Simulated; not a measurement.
# 1T-SnSSe under honeycomb SnS, AA: dipole of the cell against applied field, fitted and tested on a withheld row

System: 1T-SnSSe under honeycomb SnS, AA, 1 Se, 2 Sn and 2 S in the cell. Cell as run: a = 3.760, b = 3.760, c = 25.358 Å, angles 90.0, 90.0, 120.0°, 5 atoms. From the study “Stack of 1T-SnSSe under honeycomb SnS, unshifted in a perpendicular field”.

Method: plane-wave DFT, PBE-D4, built-in PAW; response to a field along the normal, atoms held. The program's warnings: dispersion switch in reach and xc potential rough in thin density. Semilocal functionals give gaps that are too small, and excitons are not included. The field series itself is without spin-orbit coupling.

Results; the value marked ? is withheld:

| applied field (V/Å) | dipole of the cell (e·Å) |
| --- | --- |
| -0.3 | -0.1240 |
| -0.1 | ? |
| 0 | 0.0618 |
| 0.1 | 0.1236 |
| 0.5 | 0.3715 |

Choose a law, fit it, and give the withheld dipole of the cell (applied field = -0.1 V/Å).

**Law.** In a weak field the induced dipole is proportional to the field, so the points should lie on a straight line whose intercept is the permanent dipole. In symbols, p = c0 + c1 F, with dipole of the cell in e·Å.

**Fit.** Least squares on 4 rows: the means are 0.075 for F and 0.108225 for the value; the sums about the means are Sxx = 0.3275 and Sxy = 0.202842. So c1 = Sxy/Sxx = 0.619366 and c0 = 0.108225 − c1 × 0.075 = 0.061773.

| applied field (V/Å) | computed | fit | computed − fit |
| --- | --- | --- | --- |
| -0.3 | -0.1240 | -0.12404 | 0.00004 |
| 0 | 0.0618 | 0.06177 | 0.00003 |
| 0.1 | 0.1236 | 0.12371 | -0.00011 |
| 0.5 | 0.3715 | 0.37146 | 0.00004 |

The slope, 0.619 e Å²/V, is the response of the cell; times 14.40 eV Å it is a polarisability volume α of 8.92 Å³. Over the cell's area of 12.24 Å², 4πα/A = 9.16 Å, which in a slab model is d (1 − 1/ε).

**Prediction.** At applied field = -0.1 V/Å the law predicts -0.00016 e·Å. The computed value is -0.0001 e·Å, within one unit of its last digit of the prediction. The row lies between fitted rows, so this is an interpolation. The miss is of the size of the rounding of the printed values.

Measured cost of this study's runs, whether or not they are used above (PBE-D4, Sn2SeS2, 5 atoms, k-mesh 12×12×1, cutoff 420 eV), all on 4 threads of Arm Neoverse N1, shared host:

| run | runs | wall time |
| --- | --- | --- |
| SCF, bands and DOS | 2 | 34 to 36 s each |
| SCF and bands | 3 | 22 s each |

[Hosts, paths, dates, database ids (printed as entryN), source tags and the programs' standing remarks are cut or masked in the printed files.]

[Maps of the electrostatic potential energy from the program leave out the sawtooth potential of an applied field or a dipole correction, so their vacuum need not be flat; planar profiles and work functions include it.]
